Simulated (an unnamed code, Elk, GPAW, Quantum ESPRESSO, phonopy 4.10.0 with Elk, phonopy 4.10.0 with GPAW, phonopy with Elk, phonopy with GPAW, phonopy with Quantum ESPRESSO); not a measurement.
# KAl (Pm-3m): frozen phonons in the unit cell, part 2 of 2

Wanted: relaxed cell and Γ modes of KAl (Pm-3m), from more than one program.

Quantum ESPRESSO 7.5; DFT LDA, plane waves, GBRV ultrasoft pseudopotentials (first level; the others are named where they enter).

So far, highest optical zone-centre mode (no LO-TO term) (cm⁻¹): step 5 (force constants by phonopy, Quantum ESPRESSO LDA (own cell)) 176.

The structure was built from a prototype and need not be the compound's stable phase.

## 7. Force constants by phonopy, GPAW LDA

Level of this step: DFT LDA, scalar-relativistic, plane waves, GPAW PAW setups (phonopy 4.10.0 with GPAW).

Contents of phonons.py:

```python
import numpy as np
import phonopy

ph = phonopy.load('phonopy_disp.yaml', produce_fc=False, is_nac=False)
f = np.load('forces.npy')
ph.forces = f - f.mean(axis=1, keepdims=True)
ph.produce_force_constants()
ph.symmetrize_force_constants()
ph.run_qpoints([[0, 0, 0]])
print('THz', np.round(ph.qpoints.frequencies[0], 3))
ph.set_irreps([0, 0, 0], degeneracy_tolerance=0.05)
ph.show_irreps()
```

Launch:

```console
> python phonons.py
```

Log:

```text
THz [0.    0.    0.    5.263 5.263 5.263]

-------------------------------
  Irreducible representations
-------------------------------
q-point: [0. 0. 0.]
Point group: m-3m
Point group at q-point: m-3m

Original rotation matrices:

     1         2         3         4         5         6
 --------  --------  --------  --------  --------  --------
  1  0  0  -1  0  0   0 -1  0   0  1  0  -1  0  0   1  0  0
  0  1  0   0 -1  0   1  0  0  -1  0  0   0 -1  0   0  1  0
  0  0  1   0  0 -1   0  0  1   0  0 -1   0  0  1   0  0 -1

     7         8         9        10        11        12
 --------  --------  --------  --------  --------  --------
  0  1  0   0 -1  0   1  0  0  -1  0  0   0 -1  0   0  1  0
 -1  0  0   1  0  0   0 -1  0   0  1  0  -1  0  0   1  0  0
  0  0  1   0  0 -1   0  0 -1   0  0  1   0  0 -1   0  0  1

    13        14        15        16        17        18
 --------  --------  --------  --------  --------  --------
 -1  0  0   1  0  0   0  1  0   0 -1  0   0  0  1   0  0 -1
  0  1  0   0 -1  0   1  0  0  -1  0  0   1  0  0  -1  0  0
  0  0 -1   0  0  1   0  0 -1   0  0  1   0  1  0   0 -1  0

    19        20        21        22        23        24
 --------  --------  --------  --------  --------  --------
  0  0  1   0  0 -1   0  0  1   0  0 -1   0  0  1   0  0 -1
  0 -1  0   0  1  0  -1  0  0   1  0  0   0  1  0   0 -1  0
  1  0  0  -1  0  0   0 -1  0   0  1  0  -1  0  0   1  0  0

    25        26        27        28        29        30
 --------  --------  --------  --------  --------  --------
  0  0 -1   0  0  1   0  0 -1   0  0  1   0  0 -1   0  0  1
  1  0  0  -1  0  0   0 -1  0   0  1  0  -1  0  0   1  0  0
  0 -1  0   0  1  0  -1  0  0   1  0  0   0  1  0   0 -1  0

    31        32        33        34        35        36
 --------  --------  --------  --------  --------  --------
  0  0 -1   0  0  1   0  1  0   0 -1  0   1  0  0  -1  0  0
[...]
37        38        39        40        41        42
 --------  --------  --------  --------  --------  --------
[...]
43        44        45        46        47        48
 --------  --------  --------  --------  --------  --------
[...]
Transformation matrix:

 1.000  0.000  0.000
 0.000  1.000  0.000
 0.000  0.000  1.000

Rotation matrices after transformation matrix:

     E         i        C4        S4       C4^2       sgh
 --------  --------  --------  --------  --------  --------
[...]
C4        S4       C4^2       sgh       C2        sgd
 --------  --------  --------  --------  --------  --------
[...]
C4^2       sgh       C2        sgd       C3        S6
 --------  --------  --------  --------  --------  --------
[...]
C2        sgd       C3        S6        C4        S4
 --------  --------  --------  --------  --------  --------
[...]
C3        S6        C2        sgd       C3        S6
 --------  --------  --------  --------  --------  --------
[...]
C4        S4        C3        S6        C4        S4
 --------  --------  --------  --------  --------  --------
[...]
0  1  0   0 -1  0   0  0  1   0  0 -1   0  0  1   0  0 -1
  1  0  0  -1  0  0   1  0  0  -1  0  0   0 -1  0   0  1  0

    C3        S6        C2        sgd       C3        S6
 --------  --------  --------  --------  --------  --------
  0 -1  0   0  1  0  -1  0  0   1  0  0   0 -1  0   0  1  0
  0  0  1   0  0 -1   0  0  1   0  0 -1   0  0 -1   0  0  1
 -1  0  0   1  0  0   0  1  0   0 -1  0   1  0  0  -1  0  0

    C2        sgd       C3        S6        C4        S4
 --------  --------  --------  --------  --------  --------
 -1  0  0   1  0  0   0  1  0   0 -1  0   1  0  0  -1  0  0
  0  0 -1   0  0  1   0  0 -1   0  0  1   0  0 -1   0  0  1
  0 -1  0   0  1  0  -1  0  0   1  0  0   0  1  0   0 -1  0

Character table:

  1 (  -0.000): T1u
    ( 3,   0.0) ( 3, 180.0) ( 1,   0.0) ( 1, 180.0) ( 1, 180.0) ( 1,   0.0)
    ( 1,   0.0) ( 1, 180.0) ( 1, 180.0) ( 1,   0.0) ( 1, 180.0) ( 1,   0.0)
    ( 1, 180.0) ( 1,   0.0) ( 1, 180.0) ( 1,   0.0) ( 0,   0.0) ( 0,   0.0)
    ( 1, 180.0) ( 1,   0.0) ( 0,   0.0) ( 0,   0.0) ( 1,   0.0) ( 1, 180.0)
    ( 0,   0.0) ( 0,   0.0) ( 1, 180.0) ( 1,   0.0) ( 0,   0.0) ( 0,   0.0)
    ( 1,   0.0) ( 1, 180.0) ( 0,   0.0) ( 0,   0.0) ( 1,   0.0) ( 1, 180.0)
    ( 0,   0.0) ( 0,   0.0) ( 1, 180.0) ( 1,   0.0) ( 0,   0.0) ( 0,   0.0)
    ( 1, 180.0) ( 1,   0.0) ( 0,   0.0) ( 0,   0.0) ( 1,   0.0) ( 1, 180.0)

  4 (   5.263): T1u
    ( 3,   0.0) ( 3, 180.0) ( 1,   0.0) ( 1, 180.0) ( 1, 180.0) ( 1,   0.0)
    ( 1,   0.0) ( 1, 180.0) ( 1, 180.0) ( 1,   0.0) ( 1, 180.0) ( 1,   0.0)
    ( 1, 180.0) ( 1,   0.0) ( 1, 180.0) ( 1,   0.0) ( 0,   0.0) ( 0,   0.0)
    ( 1, 180.0) ( 1,   0.0) ( 0,   0.0) ( 0,   0.0) ( 1,   0.0) ( 1, 180.0)
    ( 0,   0.0) ( 0,   0.0) ( 1, 180.0) ( 1,   0.0) ( 0,   0.0) ( 0,   0.0)
    ( 1,   0.0) ( 1, 180.0) ( 0,   0.0) ( 0,   0.0) ( 1,   0.0) ( 1, 180.0)
    ( 0,   0.0) ( 0,   0.0) ( 1, 180.0) ( 1,   0.0) ( 0,   0.0) ( 0,   0.0)
    ( 1, 180.0) ( 1,   0.0) ( 0,   0.0) ( 0,   0.0) ( 1,   0.0) ( 1, 180.0)
```

No LO-TO term; unit eigenvectors of the mass-weighted matrix. The modes at Γ (shares of kinetic energy by element, %):

```tsv
mode	frequency (cm⁻¹)	symmetry	Al %	K %
1	0.0	T1u	41	59
2	0.0	T1u	41	59
3	0.0	T1u	41	59
4	175.6	T1u	59	41
5	175.6	T1u	59	41
6	175.6	T1u	59	41
```

The highest optical mode goes from 175.6 cm⁻¹ in the first level to 175.6 cm⁻¹ in the same cell.

## 8. The two compared: Quantum ESPRESSO LDA GBRV ultrasoft 40 (own cell) and GPAW LDA 500

Modes are matched by rank at each shared wavevector, so modes of unlike symmetry can be paired where their order differs.

Numbers from this step:

* root-mean-square difference: 0.07 cm⁻¹
* largest difference: 0.07 cm⁻¹

Mode numbers are those of the first run; the acoustic modes at Γ are left out. Frequencies side by side, by row:

```tsv
q (reciprocal lattice)	mode	Quantum ESPRESSO LDA GBRV ultrasoft 40 (own cell) (cm⁻¹)	GPAW LDA 500 (cm⁻¹)
0 0 0	4	175.6	175.6
0 0 0	5	175.6	175.6
0 0 0	6	175.6	175.6
```

The largest difference on the solved modes is 0.07 cm⁻¹, 0.040 % of the first level's highest frequency.

## 9. Forces on displaced atoms, Elk PBEsol

An all-electron basis needs no pseudopotential; its forces carry a basis error. Each shift is made both ways, which removes forces left at rest.

This step: DFT PBEsol, all-electron LAPW, scalar-relativistic valence (Elk 11.2.3 (patched)).

Contents of forces.py:

```python
import os
import numpy as np
from ase.io import read, write
from ase.calculators.elk import ELK, ElkProfile
from glob import glob

def calculator(label):
    return ELK(profile=ElkProfile(command='elk', sppath=os.path.abspath('species') + '/'), directory=label, tasks=[0], xctype=22, ngridk=np.array((10, 10, 10)),
               rgkmax=8.0, gmaxvr=14.0, lmaxo=8, lmaxapw=10, stype=3, swidth=0.00367, epspot=1e-8, epsengy=1e-6, maxscl=200, mixtype=3, nempty=6)

forces = []
for name in sorted(glob('POSCAR-*')):
    atoms = read(name, format='vasp')
    atoms.calc = calculator(name.replace('POSCAR', 'disp'))
    forces.append(atoms.get_forces())
    print(name, 'energy', round(atoms.get_potential_energy(), 6), 'eV  largest force', round(float(abs(forces[-1]).max()), 5), 'eV/A', flush=True)
np.save('forces.npy', np.array(forces))
```

Contents of POSCAR:

```
Al K 
 1.0000000000000000
     3.9608696999999982    0.0000000000000000    0.0000000000000000
     0.0000000000000000    3.9608696999999982    0.0000000000000000
     0.0000000000000000    0.0000000000000000    3.9608696999999982
 Al  K  
   1   1
Direct
  0.0000000000000000  0.0000000000000000  0.0000000000000000
  0.5000000000000000  0.5000000000000000  0.5000000000000000
```

Contents of displace.py:

```python
import phonopy
from phonopy.interface.calculator import read_crystal_structure, write_supercells_with_displacements

cell, info = read_crystal_structure('POSCAR', interface_mode='vasp')
ph = phonopy.Phonopy(cell, supercell_matrix=[1, 1, 1], primitive_matrix='P')
ph.generate_displacements(distance=0.03, is_plusminus=True)
write_supercells_with_displacements('vasp', ph.supercell, ph.supercells_with_displacements)
ph.save('phonopy_disp.yaml')
print(len(ph.supercells_with_displacements), 'displaced supercells of', len(ph.supercell), 'atoms')
```

Launch:

```console
> python displace.py
> OMP_NUM_THREADS=2 python forces.py
```

Log:

```text
POSCAR-001 energy -22956.351537 eV  largest force 0.05713 eV/A
POSCAR-002 energy -22956.351536 eV  largest force 0.05711 eV/A
POSCAR-003 energy -22956.351536 eV  largest force 0.05711 eV/A
POSCAR-004 energy -22956.351537 eV  largest force 0.05713 eV/A
```

Worked out from the results:

| Property | Result |
| --- | --- |
| net force left over, by displaced cell | 0, 0, 0, 0 eV/Å |

The largest force component is 0.057 eV/Å.

## 10. From forces to phonons, Elk PBEsol

phonons.py is that of step 7.

Launch:

```console
> python phonons.py
```

Log:

```text
THz [-0.     0.     0.     5.399  5.399  5.399]

-------------------------------
  Irreducible representations
-------------------------------
q-point: [0. 0. 0.]
Point group: m-3m
Point group at q-point: m-3m

Original rotation matrices:

     1         2         3         4         5         6
 --------  --------  --------  --------  --------  --------
  1  0  0  -1  0  0   0 -1  0   0  1  0  -1  0  0   1  0  0
  0  1  0   0 -1  0   1  0  0  -1  0  0   0 -1  0   0  1  0
  0  0  1   0  0 -1   0  0  1   0  0 -1   0  0  1   0  0 -1

     7         8         9        10        11        12
 --------  --------  --------  --------  --------  --------
[...]
13        14        15        16        17        18
 --------  --------  --------  --------  --------  --------
[...]
37        38        39        40        41        42
[...]
43        44        45        46        47        48
[...]
Transformation matrix:

 1.000  0.000  0.000
 0.000  1.000  0.000
 0.000  0.000  1.000

[...]
C4        S4       C4^2       sgh       C2        sgd
[...]
C4^2       sgh       C2        sgd       C3        S6
[...]
C2        sgd       C3        S6        C4        S4
[...]
C3        S6        C2        sgd       C3        S6
[...]
C4        S4        C3        S6        C4        S4
[...]
C3        S6        C2        sgd       C3        S6
 --------  --------  --------  --------  --------  --------
[...]
C2        sgd       C3        S6        C4        S4
 --------  --------  --------  --------  --------  --------
[...]
0  0 -1   0  0  1   0  0 -1   0  0  1   0  0 -1   0  0  1
  0 -1  0   0  1  0  -1  0  0   1  0  0   0  1  0   0 -1  0

Character table:

  1 (  -0.000): T1u
    ( 3,   0.0) ( 3, 180.0) ( 1,   0.0) ( 1, 180.0) ( 1, 180.0) ( 1,   0.0)
    ( 1,   0.0) ( 1, 180.0) ( 1, 180.0) ( 1,   0.0) ( 1, 180.0) ( 1,   0.0)
    ( 1, 180.0) ( 1,   0.0) ( 1, 180.0) ( 1,   0.0) ( 0,   0.0) ( 0,   0.0)
[...]
4 (   5.399): T1u
[...]
( 0,   0.0) ( 0,   0.0) ( 1, 180.0) ( 1,   0.0) ( 0,   0.0) ( 0,   0.0)
    ( 1, 180.0) ( 1,   0.0) ( 0,   0.0) ( 0,   0.0) ( 1,   0.0) ( 1, 180.0)
```

Numbers from this step:

| Item | Value |
| --- | --- |
| highest optical zone-centre mode (no LO-TO term) | 180.1 cm⁻¹ |
| lowest optical zone-centre mode | 180.1 cm⁻¹ |

No LO-TO term; unit eigenvectors of the mass-weighted matrix. Modes at Γ, with each element's share of the kinetic energy:

```tsv
mode	frequency (cm⁻¹)	symmetry	Al %	K %
1	0.0	T1u	41	59
2	0.0	T1u	41	59
3	0.0	T1u	41	59
4	180.1	T1u	59	41
5	180.1	T1u	59	41
6	180.1	T1u	59	41
```

The highest optical mode goes from 176 cm⁻¹ in the first level to 180 cm⁻¹ in the same cell, which was relaxed with LDA and not with PBEsol.

## 11. The two compared: Quantum ESPRESSO LDA GBRV ultrasoft 40 (own cell) and Elk PBEsol

Worked out from the results:

```
root-mean-square difference : 4.47 cm⁻¹
largest difference          : 4.47 cm⁻¹
```

Optical modes, paired by symmetry label. Frequencies side by side, by row:

```tsv
q (reciprocal lattice)	mode	Quantum ESPRESSO LDA GBRV ultrasoft 40 (own cell) (cm⁻¹)	Elk PBEsol (cm⁻¹)
0 0 0	4	175.6	180.1
0 0 0	5	175.6	180.1
0 0 0	6	175.6	180.1
```

The largest difference on the solved modes is 4.5 cm⁻¹, 2.5 % of the first level's highest frequency, on a mode that goes from 176 to 180 cm⁻¹.

## 12. The ladder

Results are set side by side.

Optical modes at the zone centre, no LO-TO term. Levels:

```tsv
level	volume (Å³/atom)	highest (cm⁻¹)	median (cm⁻¹)	lowest optical (cm⁻¹)	imaginary modes
Quantum ESPRESSO LDA GBRV ultrasoft 40 (own cell)	31.07	175.6	175.6	175.6	0
GPAW LDA 500	31.07	175.6	175.6	175.6	0
Elk PBEsol	31.07	180.1	180.1	180.1	0
```

The highest mode spans 175.6 to 180.1 cm⁻¹ over the rows.

## 13. Outcome

| Item | Value |
| --- | --- |
| space group after relaxation | Pm-3m |
| highest and lowest optical mode, Quantum ESPRESSO LDA GBRV ultrasoft 40 (own cell) | 176 and 176 cm⁻¹ |
| highest and lowest optical mode, GPAW LDA 500 | 176 and 176 cm⁻¹ |
| highest and lowest optical mode, Elk PBEsol | 180 and 180 cm⁻¹ |
| highest optical zone-centre mode (no LO-TO term) (first level) | 175.6 cm⁻¹ |

With Quantum ESPRESSO LDA the optical modes of KAl at the zone centre lie at 176 cm⁻¹, so it is stable at Γ. In the first level's cell, GPAW LDA 500 misses Quantum ESPRESSO LDA GBRV ultrasoft 40 by 0.040 %, and Elk PBEsol, the farthest, misses it by 2.5 % of its highest frequency (root mean square). GPAW LDA 500 and Elk PBEsol stand 2.6 % apart by the same measure. Elk is the one all-electron program here; Quantum ESPRESSO LDA GBRV ultrasoft 40 (own cell) comes nearest to it, within 2.5 %. Where modes are paired by rank, a crossing of modes can hide larger changes than these shares show. No row of the table has an imaginary mode at the zone centre; other wavevectors were not solved. These are harmonic frequencies at zero temperature: anharmonic shifts and linewidths and thermal expansion are left out. In a metal the frequencies hang on the k mesh and the smearing, most of all near Kohn anomalies. The unnamed code's run uses PAW files made for PBE under another functional. The structure is a hypothetical one, built on a prototype. The electrons are smeared by 0.1 eV in the forces, which acts like an electron temperature; in a metal or semimetal, modes can move by several per cent with it and with the k mesh.

[Host names and launcher messages were left out of these logs when they were recorded.]

[Logs are printed without paths, hosts, clocks, repeated set-up lines and the standing remarks that a program may print on its own settings, such as how far it seeks lower states.]

[Hosts, paths, dates, database ids (printed as entryN), source tags and the programs' standing remarks are cut or masked in the printed files.]
